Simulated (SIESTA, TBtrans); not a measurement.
# 21 atomic layers of GaAs(001), As-terminated, between Au(100) leads (relaxed at zero bias, lead layers held): electron transport, part 3 of 3

A study of how the conductance of 21 atomic layers of GaAs(001), As-terminated, between Au(100) leads (relaxed at zero bias, lead layers held) changes with the level of theory. The current runs along the third cell vector; the first and last atoms are layers of the leads.

SIESTA 5.4.2 and TBtrans 5.4.2; PBE, numerical atomic orbitals (DZP), PseudoDojo norm-conserving files converted to PSML; other levels are named step by step (the session's first sound run).

So far, conductance (G₀): step 5 (T(E) at 0 V, case PBE, DZP, periodic) 0.0176. Also open channels of the lead: step 5 1.83.

## Step 6: Self-consistent junction, 0 V, case basis SZP

This step: PBE, numerical atomic orbitals (SZP), PseudoDojo norm-conserving files converted to PSML; periodic run of the junction (SIESTA 5.4.2).

Changed here: basis SZP. A smaller basis is cheaper as a rule and a larger one more complete; the conductance shows what that is worth. The electrode was run again at this level first.

File DEV.fdf:

```
SystemLabel DEV
NumberOfAtoms 47
NumberOfSpecies 3
%block ChemicalSpeciesLabel
  1 79 Au
  2 33 As
  3 31 Ga
%endblock ChemicalSpeciesLabel
LatticeConstant 1.0 Ang
%block LatticeVectors
  4.170000 0.000000 0.000000
  0.000000 4.170000 0.000000
  0.000000 0.000000 56.313324
%endblock LatticeVectors
AtomicCoordinatesFormat Ang
%block AtomicCoordinatesAndAtomicSpecies
  0.000000 0.000000 1.042500 1
  2.085000 2.085000 1.042500 1
  2.085000 0.000000 3.127500 1
  0.000000 2.085000 3.127500 1
  0.000000 0.000000 5.212500 1
  2.085000 2.085000 5.212500 1
  2.085000 0.000000 7.297500 1
  0.000000 2.085000 7.297500 1
  -0.000000 -0.000000 9.322740 1
  2.085000 2.085000 9.309834 1
  2.085000 -0.000000 11.226918 1
  -0.000000 2.085000 11.549858 1
  -0.000000 0.000000 13.155465 2
  2.085000 0.000000 14.565738 3
  2.085000 2.085000 15.923723 2
  0.000000 2.085000 17.321046 3
  0.000000 0.000000 18.705238 2
  2.085000 0.000000 20.105511 3
  2.085000 2.085000 21.506210 2
  0.000000 2.085000 22.910005 3
  -0.000000 -0.000000 24.314303 2
  2.085000 0.000000 25.716566 3
  2.085000 2.085000 27.121456 2
  -0.000000 2.085000 28.522375 3
  0.000000 0.000000 29.927001 2
  2.085000 0.000000 31.326793 3
  2.085000 2.085000 32.731164 2
  0.000000 2.085000 34.128121 3
  -0.000000 0.000000 35.526646 2
  2.085000 -0.000000 36.909143 3
  2.085000 2.085000 38.301627 2
  0.000000 2.085000 39.663791 3
  0.000000 -0.000000 41.077780 2
  2.085000 0.000000 42.685395 1
  0.000000 2.085000 43.002427 1
  0.000000 0.000000 44.921355 1
  2.085000 2.085000 44.941313 1
  2.085000 -0.000000 46.971616 1
  -0.000000 2.085000 46.978520 1
  0.000000 0.000000 49.015824 1
  2.085000 2.085000 49.015824 1
  2.085000 0.000000 51.100824 1
  0.000000 2.085000 51.100824 1
  0.000000 0.000000 53.185824 1
  2.085000 2.085000 53.185824 1
  2.085000 0.000000 55.270824 1
  0.000000 2.085000 55.270824 1
%endblock AtomicCoordinatesAndAtomicSpecies
XC.Functional GGA
XC.Authors PBE
PAO.BasisSize SZP
PAO.EnergyShift 0.01 Ry
PAO.SplitNorm 0.15
Mesh.Cutoff 300 Ry
ElectronicTemperature 300 K
Spin non-polarized
MaxSCFIterations 200
SCF.MustConverge true
SCF.DM.Tolerance 0.0001
SCF.H.Tolerance 0.001 eV
SCF.Mixer.Method Pulay
SCF.Mixer.Weight 0.05
SCF.Mixer.History 10
WriteMullikenPop 1
%block kgrid.MonkhorstPack
  6 0 0 0.0
  0 6 0 0.0
  0 0 2 0.0
%endblock kgrid.MonkhorstPack
%block TS.Elecs
  Left
  Right
%endblock TS.Elecs
%block TS.Elec.Left
  HS ELEC.TSHS
  DM-init bulk
  chemical-potential Left
  semi-inf-direction -A3
  electrode-position 1
  bulk true
  Eta 0.0001 eV
  Out-of-core true
  tbt.Out-of-core false
%endblock TS.Elec.Left
%block TS.Elec.Right
  HS ELEC.TSHS
  DM-init bulk
  chemical-potential Right
  semi-inf-direction +A3
  electrode-position end -1
  bulk true
  Eta 0.0001 eV
  Out-of-core true
  tbt.Out-of-core false
%endblock TS.Elec.Right
%block TS.ChemPots
  Left
  Right
%endblock TS.ChemPots
%block TS.ChemPot.Left
  mu V/2
  contour.eq
    begin
      C-Left
      T-Left
    end
%endblock TS.ChemPot.Left
%block TS.Contour.C-Left
  part circle
  from -130.0 eV + V/2 to -10 kT + V/2
  points 40
  method g-legendre
%endblock TS.Contour.C-Left
%block TS.Contour.T-Left
  part tail
  from prev to inf
  points 10
  method g-fermi
%endblock TS.Contour.T-Left
%block TS.ChemPot.Right
  mu -V/2
  contour.eq
    begin
      C-Right
      T-Right
    end
%endblock TS.ChemPot.Right
%block TS.Contour.C-Right
  part circle
  from -130.0 eV - V/2 to -10 kT - V/2
  points 40
  method g-legendre
%endblock TS.Contour.C-Right
%block TS.Contour.T-Right
  part tail
  from prev to inf
  points 10
  method g-fermi
%endblock TS.Contour.T-Right
TS.Elecs.Neglect.Principal true
TS.Contours.Eq.Pole 2.5 eV
%block TS.Contours.nEq
  neq
%endblock TS.Contours.nEq
%block TS.Contour.nEq.neq
  part line
  from -|V|/2 - 5 kT to |V|/2 + 5 kT
  delta 0.02 eV
  method mid-rule
%endblock TS.Contour.nEq.neq
Diag.ParallelOverK true
SaveElectrostaticPotential true
DM.UseSaveDM true
SolutionMethod diagon
TS.HS.Save true
```

Launch:

```
OMP_NUM_THREADS=1 mpirun -n 4 siesta DEV.fdf > szp.scf0.out
```

The log of the run:

```text
[...]
initatomlists: Number of atoms, orbitals, and projectors:     47   632  1028
siesta: k-grid: Number of k-points = 46
Attempting to read DM from file... Failed...
InitMesh: MESH = 48 x 48 x 600 = 1382400
[...]
iscf     Eharris(eV)        E_KS(eV)     FreeEng(eV)     dDmax    Ef(eV) dHmax(eV)
[...]
scf:   29  -157341.771970  -157341.771969  -157341.791850  0.000037 -2.655505  0.002131
   scf:   30  -157341.771968  -157341.771969  -157341.791850  0.000038 -2.655547  0.001197
   scf:   31  -157341.771968  -157341.771968  -157341.791852  0.000062 -2.655510  0.001038
   scf:   32  -157341.771969  -157341.771969  -157341.791852  0.000014 -2.655491  0.000692
[...]
SCF Convergence by DM+H criterion
max |DM_out - DM_in|         :     0.0000144045
max |H_out - H_in|      (eV) :     0.0006916087
SCF cycle converged after 32 iterations
siesta:         Total = -157341.771969
siesta:         Fermi =      -2.655491
Job completed
```

Elapsed: 6.3 min, on 4 MPI ranks of Arm Neoverse V2, shared host; peak memory 1.6 GiB.

Numbers from this step:

```yaml
free_energy: -157341.7919 eV
fermi_energy: -2.655 eV
orbitals: 632
lead_step: -0.02783 eV
```

Counted from each run's Fermi level, the end layer's on-site energies lie 0.028 eV from those of the bulk electrode, a small step on average. The largest force on an atom between the electrode layers is 0.77 eV/Å.

## Step 7: Transmission at zero bias, case basis SZP

This step: PBE, numerical atomic orbitals (SZP), PseudoDojo norm-conserving files converted to PSML; Hamiltonian of the periodic cell between leads' self-energies (TBtrans 5.4.2).

File TBT.fdf:

```
TS.Voltage 0 eV
TBT.HS DEV.TSHS
%block TBT.k
  8 0 0 0.0
  0 8 0 0.0
  0 0 1 0.0
%endblock TBT.k
%block TBT.Contour.line
  from -1.02 eV to 1.02 eV
  delta 0.04 eV
  method mid-rule
%endblock TBT.Contour.line
TBT.T.Bulk true
TBT.DOS.Gf true
TBT.T.Eig 3
TBT.Elecs.Eta 0.0001 eV
%include DEV.fdf
```

Launch:

```
OMP_NUM_THREADS=1 mpirun -n 4 tbtrans TBT.fdf > szp.tbt0.out
```

The log of the run:

```text
[set-up: chosen lines alone; mixer, timer, moment and ruler lines and repeats of a warning are left out throughout]
                           *  WELCOME TO TBtrans  *
reinit: Reading from file TBT.fdf
reinit: System Label: DEV
tbt: Number of transport k-points = 34
tbt: Electronic temperature (reference)             =  300.0000 K
tbt: No applied bias
tbt:           >> Electrodes <<
tbt: >> Left
tbt:   Chemical shift                               =    0.000000 eV
tbt:   Electronic temperature                       =  300.000000 K
[...]
tbt:   Electronic temperature                       =  300.000000 K
tbt:   Electrode self-energy imaginary Eta          =  0.1000E-03 eV
ts:              >> TBtrans contour <<
 Left principal cell is perfect!
 Right principal cell is perfect!
Region (31): [A]-device
  [ 9 -- 39 ]
  [ 1 -- 8 ]
  [ 9 -- 14 ]
  [ 40 -- 47 ]
  [ 33 -- 39 ]
Region (6): [TRI] device region
tbt: [memory] sum of electrode and sparse: 10.797 MB
tbt: Estimated file size of DEV.TBT.nc: 4.228 MB
[...]
Currents (ensure entire Fermi function window):
Left -> Right, V [V] / I [A]:  0.00000     V /  0.00000     A
Left -> Right, V [V] / P [W]:  0.00000     V /  0.00000     W
```

Run time: 52 s. Hardware: 4 MPI ranks; peak memory 0.22 GiB.

Numbers from this step:

```
transmission at the Fermi level : 0.01624
open channels of the lead       : 1.828
conductance                     : 0.01630 G₀
conductance per area            : 7.26e12 S/m²
```

One spin. Table of transmission by energy, zero at the Fermi level:

energy (eV), transmission and a bar:
```
   -1.000      0.089 ############
   -0.920      0.078 ##########
   -0.800      0.092 ############
   -0.720      0.064 ########
   -0.600      0.015 
   -0.520      0.012 
   -0.440      0.017 #
   -0.320      0.017 #
   -0.240      0.016 #
   -0.160      0.017 #
   -0.040      0.016 #
    0.000      0.016 #
    0.040      0.016 #
    0.160      0.017 #
    0.240      0.020 #
    0.320      0.025 ##
    0.440      0.032 ###
    0.520      0.037 ####
    0.600      0.051 ######
    0.720      0.112 ###############
    0.800      0.157 ######################
    0.920      0.179 #########################
    1.000      0.211 ##############################
```

The conductance is 0.0163 G0, 7.2 % under that of the case PBE, DZP, periodic. The largest eigenchannels at the Fermi level pass 0.016 and 3.8e-4 (means over the transverse mesh). A single transverse k-point gives 92 % of T at the Fermi level, so the value hangs on the mesh. Per area that is a resistance of 0.138 Ω µm².

## Step 8: The ladder of levels

This step: transmission of one junction over levels of basis, functional and code, with cost (SIESTA post-processed).

The levels are set side by side. They share one geometry, unless a row names other leads, so they differ by the settings that each row names.

Times from shared hosts. Ladder, by row:

```
             level  program  T at E_F, sum over listed spins  conductance (G0)  r.m.s. of T(E) from the first row  core-minutes, all zero-bias steps
PBE, DZP, periodic  TBtrans                          0.01743           0.01757                                  0                              66.46
         basis SZP  TBtrans                          0.01623            0.0163                            0.00981                               29.3
```

1e-10 stands for smaller values and for energies where a level's lead has no channel. Transmission against energy, zero at the Fermi level:

```
energy (eV)  PBE, DZP, periodic  basis SZP
     -1.000              0.0893     0.0886
     -0.920              0.0954     0.0780
     -0.800              0.0736     0.0920
     -0.760              0.0823     0.0666
     -0.720              0.0626     0.0638
     -0.600              0.0157     0.0150
     -0.520              0.0109     0.0123
     -0.440              0.0148     0.0166
     -0.320              0.0159     0.0165
     -0.240              0.0163     0.0165
     -0.160              0.0170     0.0168
     -0.040              0.0173     0.0164
      0.000              0.0174     0.0162
      0.040              0.0177     0.0162
      0.160              0.0216     0.0172
      0.240              0.0279     0.0202
      0.320              0.0316     0.0253
      0.440              0.0367     0.0318
      0.520              0.0457     0.0372
      0.600              0.0714     0.0511
      0.720               0.131      0.112
      0.800               0.157      0.157
      0.920               0.187      0.179
      1.000               0.220      0.211
```

## Step 9: Outcome

```json
{
  "conductance, PBE, DZP, periodic": "0.0176 G₀",
  "conductance, basis SZP": "0.0163 G₀",
  "largest force component left on a free atom in the relaxation shown, at its settings": "0.0829 eV/Å"
}
```

**Reading.** The conductance is 0.0176 G0 by PBE, DZP, periodic and spans 0.0163 (basis SZP) to 0.0176 G0 (PBE, DZP, periodic) over the 2 levels of the ladder counted here; side tests aren't counted. So the choice hardly matters here. In the case PBE, DZP, periodic the junction passes 0.96 % of what the lead's channels allow. Among rungs that give a conductance the cost spans 29 to 66 core-minutes on shared hosts, where costs within about 30 % count as alike and the number of cycles enters too; among the ladder's rungs the cheapest within 10 % of the conductance by PBE, DZP, periodic is basis SZP, a match at the Fermi level that need not hold over the whole curve. The transverse mesh and the energy step were not refined, so the conductance is not shown to be converged. The barrier is strained to the lead's lattice, with one termination and registry; semilocal functionals give it too small a gap. Spin-orbit coupling is left out. Of the session's 8 records, 1 is not shown: repeated electrode runs and relaxations, cycles of the same form as earlier ones, some side tests of settings, or summaries that rest on unsound runs.

[Logs are printed without paths, hosts, clocks, repeated set-up lines and the standing remarks that a program may print on its own settings, such as how far it seeks lower states.]

[Hosts, paths, dates, database ids (printed as entryN), source tags and the programs' standing remarks are cut or masked in the printed files.]

[The hand estimate by Mott's formula is printed only where it lies within 25 % of the full integral.]
